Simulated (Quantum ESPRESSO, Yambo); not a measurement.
# SnS2 (1T monolayer): G0W0 with Yambo, start to end, part 2 of 2

Wanted: ground state, empty states, screening and self-energy for SnS2 (1T monolayer).

Quantum ESPRESSO 7.5 and Yambo 5.3.0; PBE and many-body steps on it, plane waves. Known limits of the many-body steps: not at the basis limit; no spin-orbit coupling.

So far. Step 3 (Bands along the symmetry lines): The gap is 1.564 eV, −0.064 eV from the run before at this level. Step 4 (Empty states on the mesh, 6×6×1 mesh, 100 bands): On this mesh the gap is 1.563 eV.

### Step 5. Conversion and set-up

This step: Yambo 5.3.0; conversion and set-up on PBE, plane waves, norm-conserving pseudopotentials.

The states are converted to the many-body program's format and the q mesh is built.

Started as:

```sh
$ (cd o/x.save; p2y > p2y.log; mv SAVE ../..); yambo > setup.log
```

The program printed:

```text
 Yambo, version 5.3.0

 [02] CORE Variables Setup
 =========================

  [02.01] Unit cells
  ==================

  Cell kind             :  HCP
  Atoms in the cell     :  Sn  S
  number of Sn atoms    :  1
  number of S  atoms    :  2

  List of atomic masses
  Mass of Sn    :  118.7100
  Mass of S     :  32.06000

  List of atomic coordinates    : [cc]
  Sn1       :   0.00000   0.00000  14.17295  order 1
  S1       : -0.41306E-09   4.0422       16.970      order 2
  S2       :   3.50068   2.02112  11.37561  order 3

  Alat factors          :   7.00137   6.06336  28.34589 [a.u.]
  Direct lattice volume :   1203.34    [a.u.]
  Direct lattice vectors:  A[ 1 ]  A[ 2 ]  A[ 3 ]
   A[ 1 ]:   1.0000      0.31166E-10   0.0000      [iru]
    7.0014      0.18897E-09   0.0000      [cc]
   A[ 2 ]: -0.500000  1.000000  0.000000  [iru]
  -3.500685  6.063364  0.000000  [cc]
   A[ 3 ]:  0.000000  0.000000  1.000000  [iru]
    0.00000   0.00000  28.34589  [cc]

  Recip. lattice volume :  0.206136 [a.u.]
  Recip. lattice vectors:  B[ 1 ]  B[ 2 ]  B[ 3 ]
   B[ 1 ]:  1.000000  0.500000  0.000000  [iku]
   0.897422  0.518127 -0.000000  [cc]
   B[ 2 ]: -0.31166E-10   1.0000       0.0000      [iku]
  -0.27969E-10   1.0363       0.0000      [cc]
   B[ 3 ]:  0.000000  0.000000  1.000000  [iku]
   0.000000 -0.000000  0.221661  [cc]

  [02.02] Symmetries
  ==================

  Inversion symmetry    : yes
  Spatial inversion     : yes
  Inversion index       :   7
  K-space Time-reversal : no
  Magnetic symmetries   : no
  Group table correct   : yes
  Symmetries units      :  [cc]

   [S  1]:   1.0000     -0.29932E-26   0.0000     -0.55722E-16   1.0000       0.0000       0.0000       0.0000       1.0000
   [S  2]:   1.0000      0.53982E-10   0.0000      0.31166E-10  -1.0000       0.0000       0.0000       0.0000      -1.0000
   [S  3]: -0.500000  0.866025  0.000000 -0.866025 -0.500000  0.000000  0.000000  0.000000  1.000000
[...]
[S 11]:  0.500000  0.866025  0.000000  0.866025 -0.500000  0.000000  0.000000  0.000000  1.000000
   [S 12]:  0.500000 -0.866025  0.000000 -0.866025 -0.500000  0.000000  0.000000  0.000000  1.000000

  [02.03] Reciprocal space
  ========================

  nG shells         :   5603
  nG charge         :  125187
  nG WFs            :  18625
  nC WFs            :  15646
  G-vecs. in first 80 shells:  [ Number ]
     1    3    5    7    9   15   27   29   41
    53   55   67   79   81   93   95  101  113
   125  137  149  151  163  175  181  193  205
[...]
787   811   823   835   847   871   873   885
  ...
  Shell energy in first 80 shells:  [ mHa ]
[...]
4583.32      4604.33      4642.78      4688.71      4815.10      4832.20      4856.77      4930.47      4962.15
    5053.30      5120.23      5148.36      5225.27      5330.66      5352.01      5446.37      5527.54      5685.27
[...]
K/Q-points units:
  rlu = crystal or reduced units; cc = cartesian coordinates; iku = interal k-units

  K [1]          [rlu]:  0.000000  0.000000  0.000000
         WF components:  15641
  K [2]          [rlu]: -0.43305E-27  0.16667       0.0000
         WF components:  15646
  K [3]          [rlu]: -0.24817E-26  0.33333       0.0000
         WF components:  15634
  K [4]          [rlu]:  0.44764E-26 -0.50000       0.0000
         WF components:  15632
  K [5]          [rlu]:  0.166667  0.166667  0.000000
         WF components:  15636
  K [6]          [rlu]:  0.166667  0.333333  0.000000
         WF components:  15646
  K [7]          [rlu]:  0.333333  0.333333  0.000000
         WF components:  15642

  [02.05] Energies & Occupations
  ==============================

  [X] === General ===
  [X] Electronic Temperature                        :  0.000000  0.000000 [eV K]
  [X] Bosonic    Temperature                        :  0.000000  0.000000 [eV K]
  [X] Finite Temperature mode                       : no
  [X] El. density                                   :  0.19067E+24 [cm-3]
  [X] Fermi Level                                   : -1.472908 [eV]

  [X] === Gaps and Widths ===
  [X] Conduction Band Min                           :  1.563148 [eV]
  [X] Valence Band Max                              :  0.000000 [eV]
  [X] Filled Bands                                  :  17
  [X] Empty Bands                                   :   18  100
  [X] Direct Gap                                    :  1.797267 [eV]
  [X] Direct Gap localized at k                     :   4
  [X] Indirect Gap                                  :  1.563148 [eV]
  [X] Indirect Gap between kpts                     :   2   4
  [X] Last valence band width                       :  0.560806 [eV]
  [X] 1st conduction band width                     :  1.274001 [eV]

  E @ K [1]:  [eV]
  -128.7679  -84.5429  -84.5429  -84.5401  -20.7563  -20.7563  -20.7233  -20.7001
[...]
occ @ K [1]
[...]
E @ K [2]:  [eV]
[...]
occ @ K [2]
[...]
E @ K [3]:  [eV]
[...]
occ @ K [3]
[...]
E @ K [4]:  [eV]
[...]
occ @ K [4]
[...]
E @ K [5]:  [eV]
[...]
occ @ K [5]
[...]
E @ K [6]:  [eV]
[...]
occ @ K [6]
[...]
E @ K [7]:  [eV]
[...]
occ @ K [7]
[...]
0.000000  0.000000  0.000000  0.000000  0.000000  0.000000  0.000000  0.000000
   0.000000  0.000000  0.000000  0.000000  0.000000  0.000000  0.000000  0.000000

 [03] Transferred momenta grid and indexing
 ==========================================

 IBZ Q-points                                      :   7
 BZ  Q-points                                      :   36

 K/Q-points units:
 rlu = crystal or reduced units; cc = cartesian coordinates; iku = interal k-units

 Q [1]          [rlu]:  0.000000  0.000000  0.000000
 Q [2]          [rlu]: -0.10724E-16  0.16667       0.0000
 Q [3]          [rlu]: -0.21447E-16  0.33333       0.0000
 Q [4]          [rlu]:  0.32171E-16 -0.50000       0.0000
 Q [5]          [rlu]:  0.166667  0.166667  0.000000
 Q [6]          [rlu]:  0.166667  0.333333  0.000000
 Q [7]          [rlu]:  0.333333  0.333333  0.000000

  [03.01] X indexes
  =================

   [03.01.01] Sigma indexes
   ========================

 [06] Game Over & Game summary
```

### Step 6. Screening and self-energy, 6×6×1 mesh, 100 bands, screening to 108.8 eV

Now the one-shot GW correction: screening in the RPA, then the self-energy of the levels asked for.

This step: G0W0 on PBE, plane waves, norm-conserving pseudopotentials.

gw1.in reads:

```
HF_and_locXC
gw0
dyson
ppa
em1d
rim_cut
rim_w
RandQpts= 3000000
RandGvec= 100 RL
CUTGeo= "slab z"
RandGvecW= 9 RL
EXXRLvcs= 84 Ry
VXCRLvcs= 336 Ry
Chimod= "HARTREE"
% BndsRnXp
 1 | 100 |
%
NGsBlkXp= 8 Ry
% LongDrXp
 1 | 1 | 0 |
%
% GbndRnge
 1 | 100 |
%
DysSolver= "n"
ExtendOut
PPAPntXp= 27.21138 eV
% QPkrange
 2 | 2 | 16 | 19 |
 4 | 4 | 16 | 19 |
 1 | 1 | 16 | 19 |
%
```

Started as:

```sh
$ OMP_NUM_THREADS=2 mpirun -n 4 yambo -F gw1.in -J gw1 -C gw1 > gw1.log
```

The program printed:

```text
 Yambo, version 5.3.0

 [02] CORE Variables Setup
 =========================

  [... cell, symmetries and grids as in the set-up ...]

  [02.05] Energies & Occupations
  ==============================

  [X] === General ===
  [X] Electronic Temperature                        :  0.000000  0.000000 [eV K]
  [X] Bosonic    Temperature                        :  0.000000  0.000000 [eV K]
  [X] Finite Temperature mode                       : no
  [X] El. density                                   :  0.19067E+24 [cm-3]
  [X] Fermi Level                                   : -1.472908 [eV]

  [X] === Gaps and Widths ===
  [X] Conduction Band Min                           :  1.563148 [eV]
  [X] Valence Band Max                              :  0.000000 [eV]
  [X] Filled Bands                                  :  17
  [X] Empty Bands                                   :   18  100
  [X] Direct Gap                                    :  1.797267 [eV]
  [X] Direct Gap localized at k                     :   4
  [X] Indirect Gap                                  :  1.563148 [eV]
  [X] Indirect Gap between kpts                     :   2   4
  [X] Last valence band width                       :  0.560806 [eV]
  [X] 1st conduction band width                     :  1.274001 [eV]

 [03] Transferred momenta grid and indexing
 ==========================================

 IBZ Q-points                                      :   7
 BZ  Q-points                                      :   36

 K/Q-points units:
 rlu = crystal or reduced units; cc = cartesian coordinates; iku = interal k-units

 Q [1]          [rlu]:  0.000000  0.000000  0.000000
 Q [2]          [rlu]: -0.10724E-16  0.16667       0.0000
 Q [3]          [rlu]: -0.21447E-16  0.33333       0.0000
 Q [4]          [rlu]:  0.32171E-16 -0.50000       0.0000
 Q [5]          [rlu]:  0.166667  0.166667  0.000000
 Q [6]          [rlu]:  0.166667  0.333333  0.000000
 Q [7]          [rlu]:  0.333333  0.333333  0.000000

 [04] Coloumb potential Random Integration (RIM)
 ===============================================

 Performing RIM of v_slab

  [04.01] RIM initialization
  ==========================

  * Diagonal components only detected *

  8 x (sBL volume)        :  0.045808 [a.u.]
  sBZ random points       :  3000000
  Points outside the sBZ  :  24000829
  RL volume               :  0.206136 [a.u.]
  Integrated volume       :  0.206128 [a.u.]

  [04.02] RIM integrals
  =====================

  Gamma point sphere radius             :  0.040553 [a.u.]
  Points outside the sphere             :  2398884
  [Int_sBZ(q=0) 1/q^2]*(Vol_sBZ)^(-1/3) =:  7.515217
                                 should be <:  7.795600

  Summary of Coulomb integrals for non-metallic bands |Q|[au] RIM/Bare

  Q [1] 0.100000E-4 0.964033 * Q [2] 0.172709 1.010439
  Q [5] 0.299141 1.028269 * Q [3] 0.345418 1.025741
  Q [6] 0.456945 1.018321 * Q [4] 0.518127 1.014873
  Q [7] 0.598282 1.011508
  Non-periodic chartesian directions : none
  Optical renormalization            :  28.34589 [au]
  Polarizability dimension           : length

 [05] Coloumb potential CutOffslab
 =================================

 Cut directionsZ
 Slab Cutoff:Z
 Symmetry test passed : yes

 [06] Dipoles
 ============

  [06.01] Setup: observables and procedures
  =========================================

  [WARNING] [x,Vnl] slows the Dipoles computation. To neglect it rename the ns.kb_pp file

 [07] Dynamic Dielectric Matrix (PPA)
 ====================================

 [WR./gw1//ndb.pp]---------------------------------------------------------------
  Brillouin Zone Q/K grids (IBZ/BZ)                :    7   36    7   36
  RL vectors                                       :  18639 [WF]
  Coulomb cutoff potential                         : slab z
  Electronic Temperature                           :  0.000000 [K]
  Bosonic    Temperature                           :  0.000000 [K]
  PPA    diel. fun.  energies                      : Perdew, Burke & Ernzerhof(X)+Perdew, Burke & Ernzerhof(C)
  wavefunctions                                    : Perdew, Burke & Ernzerhof(X)+Perdew, Burke & Ernzerhof(C)
  Global Gauge                                     : length
  X matrix size                                    :   475
  X band range                                     :    1  100
  X e/h energy range                               : -1.000000 -1.000000 [eV]
  X Time ordering                                  : R
  X Hxc Kernel                                     : HARTREE
  X Drude frequency                                :  0.000000  0.000000
  X poles                                          :  100.0000 [o/o]
  RL vectors in the sum                            :  18639
  [r,Vnl] included                                 : yes
  Field direction                                  :  0.707107E-5  0.707107E-5   0.00000
  BZ energy Double Grid                            : no
  BZ energy DbGd points                            : 0
  BZ Q point size factor                           : -1.000000
  X Optical Averaged directions                    : none

 [08] Local Exchange-Correlation + Non-Local Fock
 ================================================

 [VXC] Plane waves :  125187
 [EXS] Plane waves :  15665

 QP @ state[ 1 ] K range:  1  2
 QP @ state[ 1 ] b range:  16  19
 QP @ state[ 2 ] K range:   4   4
 QP @ state[ 2 ] b range:  16  19

 [xc] Functional : Perdew, Burke & Ernzerhof(X)+Perdew, Burke & Ernzerhof(C)
 [xc] LIBXC used to calculate xc functional
  PP Number of Atomic Species                      :  2
  NLCC RL compoments                               :  125187
  PP Number of Atomic Species                      :  2
  NLCC RL compoments                               :  125187

 [xc] E_xc :  -22.34428 [Ha]
      E_xc :  -44.68856 [Ry]

  Local XC kind (lXC) : Perdew, Burke & Ernzerhof(X)+Perdew, Burke & Ernzerhof(C)
  Non-Local XC kind (nlXC) : Hartree-Fock

  Corrections @ K [1] :  [eV]
 <16|nlXC|16> = -16.03824 -0.11827E-16 <16|lXC|16> = -13.56242  0.000000
 <17|nlXC|17> = -16.03823 -0.77238E-18 <17|lXC|17> = -13.56242  0.000000
 <18|nlXC|18> = -9.232954 -0.13062E-17 <18|lXC|18> = -12.72255  0.000000
 <19|nlXC|19> = -6.687450 -0.13803E-17 <19|lXC|19> = -10.93137  0.000000

  Corrections @ K [2] :  [eV]
 <16|nlXC|16> = -15.66620  0.80734E-17 <16|lXC|16> = -12.40260  0.000000
 <17|nlXC|17> = -15.99789 -0.88861E-17 <17|lXC|17> = -13.50484  0.47204E-16
 <18|nlXC|18> = -9.729946 -0.28388E-17 <18|lXC|18> = -13.51639 -0.94408E-16
 <19|nlXC|19> = -6.545914 -0.12652E-17 <19|lXC|19> = -10.89920  0.000000

  Corrections @ K [4] :  [eV]
 <16|nlXC|16> = -15.91974 -0.16094E-16 <16|lXC|16> = -12.81513  0.000000
 <17|nlXC|17> = -15.98566  0.52596E-17 <17|lXC|17> = -13.33579  0.37763E-15
 <18|nlXC|18> = -9.005770 -0.13343E-17 <18|lXC|18> = -12.41370  0.94408E-16
 <19|nlXC|19> = -6.372814 -0.20117E-17 <19|lXC|19> = -10.74007  0.18882E-15

 [09] Dyson equation: Newton solver
 ==================================

  [09.01] RIM-W interpolation
  ===========================

  [WARNING] RIM-W works only for 2D semiconductors with slab cutoff
  Found compatible q grid: 2D
  q_min[ 1 ]:  0.16667      0.43316E-11   0.0000     [rlu]
   0.166667  0.083333  0.000000 [iku]
  q_min[ 2 ]:  0.43909E-11  0.16667       0.0000     [rlu]
  -0.80350E-12  0.16667       0.0000     [iku]
  G-vectors :   9
  G-vectors loaded:   63
  Number of interpolated frequencies:  2

  Evaluating coefficients q = 0
  Evaluating coefficients q = 0

  [09.02] RIM-W integrals
  =======================

  8 x (sBL volume)        :  0.045808 [a.u.]
  sBZ random points       :  3000000
  Points outside the sBZ  :  24000829
  RL volume               :  0.206136 [a.u.]
  Integrated volume       :  0.206128 [a.u.]

  [09.03] RIM integrals
  =====================

  Comparison between head Wc = W - v averages: < Wc > [au] RIM-W/RIM

   < -Wc [Q = 1] > 0.287012E-1 0.269432E-4 * < -Wc [Q = 2] > 0.005041 0.004863
   < -Wc [Q = 3] > 0.958108E-3 0.940381E-3 * < -Wc [Q = 4] > 0.330958E-3 0.327312E-3
   < -Wc [Q = 5] > 0.001386 0.001358 * < -Wc [Q = 6] > 0.469722E-3 0.464971E-3
   < -Wc [Q = 7] > 0.228821E-3 0.227647E-3

  Comparison between head Wc = W - v averages: < Wc > [au] RIM-W/RIM

   < -Wc [G = 1,G`=0] > 0.287012E-1 0.269432E-4 * < -Wc [G = 2,G`=0] >-0.001883 0.000000
   < -Wc [G = 3,G`=0] >-0.001883 0.000000 * < -Wc [G = 4,G`=0] > 0.746121E-5  0.00000
   < -Wc [G = 5,G`=0] > 0.747893E-5  0.00000 * < -Wc [G = 6,G`=0] > 0.135948E-3  0.00000
   < -Wc [G = 7,G`=0] > 0.135928E-3  0.00000 * < -Wc [G = 8,G`=0] >-0.291924E-4  0.00000
   < -Wc [G = 9,G`=0] >-0.291909E-4  0.00000

 [10] G0W0 (W PPA)
 =================

 [  GW  ] Bands range     :    1  100
 [GW/PPA] G damping       :  0.100000 [eV]

 QP @ state[ 1 ] K range:  1  2
 QP @ state[ 1 ] b range:  16  19
 QP @ state[ 2 ] K range:   4   4
 QP @ state[ 2 ] b range:  16  19

  Sc/G bands                                       :    1  100
  Sc/G damping                                     :  0.100000 ev
  Sc bands terminator                              : no
  Sx RL components                                 :  15665

  QP @ state[ 1 ] K range                          :  1  2
  QP @ state[ 1 ] b range                          :  16  19
  QP @ state[ 2 ] K range                          :   4   4
  QP @ state[ 2 ] b range                          :  16  19
  GF energies kind                                 : Perdew, Burke & Ernzerhof(X)+Perdew, Burke & Ernzerhof(C)
  GF WF`s kind                                     : Perdew, Burke & Ernzerhof(X)+Perdew, Burke & Ernzerhof(C)
  Xs energies kind                                 : Perdew, Burke & Ernzerhof(X)+Perdew, Burke & Ernzerhof(C)
  Xs WF`s kind                                     : Perdew, Burke & Ernzerhof(X)+Perdew, Burke & Ernzerhof(C)

 [14] Game Over & Game summary
```

Numbers from this step:

| Item | Value |
| --- | --- |
| G0W0 gap on the points computed | 3.117 eV |
| starting gap on the mesh | 1.563 eV |
| k of the valence top | 0, 0.1667, 0 |
| k of the conduction bottom | 0, -0.5, 0 |
| least direct G0W0 gap on the computed points | 3.400 eV |
| Z at the valence top | 0.7560 |
| Z at the conduction bottom | 0.7826 |

The gap on the mesh goes from 1.56 eV to 3.12 eV, a correction of +1.55 eV. The start differs from the 1.63 eV found before because the two sample other k points.

Limits: finite bands, cutoff and mesh; no spin-orbit coupling. v1 is the top filled band, c1 the lowest empty one. Levels before and after the correction, in eV, zero at the valence-band top of each column:

```
           conduction bottom  valence top
Kohn-Sham               1.56         0.00
     G0W0               3.12         0.00
```

```
                    level  energy (eV)
Kohn-Sham  (0 0.167 0) v2       -0.613
Kohn-Sham  (0 0.167 0) v1        0.000
Kohn-Sham  (0 0.167 0) c1        2.837
Kohn-Sham  (0 0.167 0) c2        4.634
Kohn-Sham   (0 -0.5 0) v2       -0.429
Kohn-Sham   (0 -0.5 0) v1       -0.234
Kohn-Sham   (0 -0.5 0) c1        1.563
Kohn-Sham   (0 -0.5 0) c2        4.796
     G0W0  (0 0.167 0) v2       -0.844
     G0W0  (0 0.167 0) v1        0.000
     G0W0  (0 0.167 0) c1        4.515
     G0W0  (0 0.167 0) c2        6.137
     G0W0   (0 -0.5 0) v2       -0.613
     G0W0   (0 -0.5 0) v1       -0.283
     G0W0   (0 -0.5 0) c1        3.117
     G0W0   (0 -0.5 0) c2        6.277
```

### Step 7. Where the time went

Times are wall times on the hardware named with each run, good to a factor of about two.

```
                          step     time  memory (GiB)
                  ground state     12 s           1.2
bands along the symmetry lines    6.4 s           1.0
      empty states on the mesh     11 s           1.1
```

### Step 8. Results

| Quantity | Value |
| --- | --- |
| PBE gap | 1.56 eV, indirect |
| G0W0 gap on the mesh | 3.12 eV |
| GW settings | 6×6×1 mesh, 100 bands, screening to 108.8 eV, Godby-Needs plasmon pole |
| known limits | not at the basis limit; no spin-orbit coupling |

G0W0 moves the gap on the mesh from 1.56 eV to 3.12 eV (+1.55 eV), with Z of 0.76 and 0.78 at the edges. Only 3 of the mesh's irreducible points were corrected, so a valley elsewhere could overtake. The dearest step here is «screening and self-energy». Bands and cutoff are finite, so the gap is not at the basis limit. The miss can reach some tenths of an eV and take either sign; the mesh is an error of its own. In the G0W0 run levels were corrected at 3 k points alone, so a gap called «on the mesh» is the least over those, and an edge elsewhere would be missed. The many-body steps are scalar-relativistic: spin-orbit coupling is not in them.

[Paths, hosts, dates, memory and timing lines, banners, echoed tables and standing remarks are left out of the program output.]

[Logs are printed without paths, hosts, clocks, repeated set-up lines and the standing remarks that a program may print on its own settings, such as how far it seeks lower states.]

[Runs of the session that timed out or met a known fault of the program may be left out.]

[Hosts, paths, dates, database ids (printed as entryN), source tags and the programs' standing remarks are cut or masked in the printed files.]
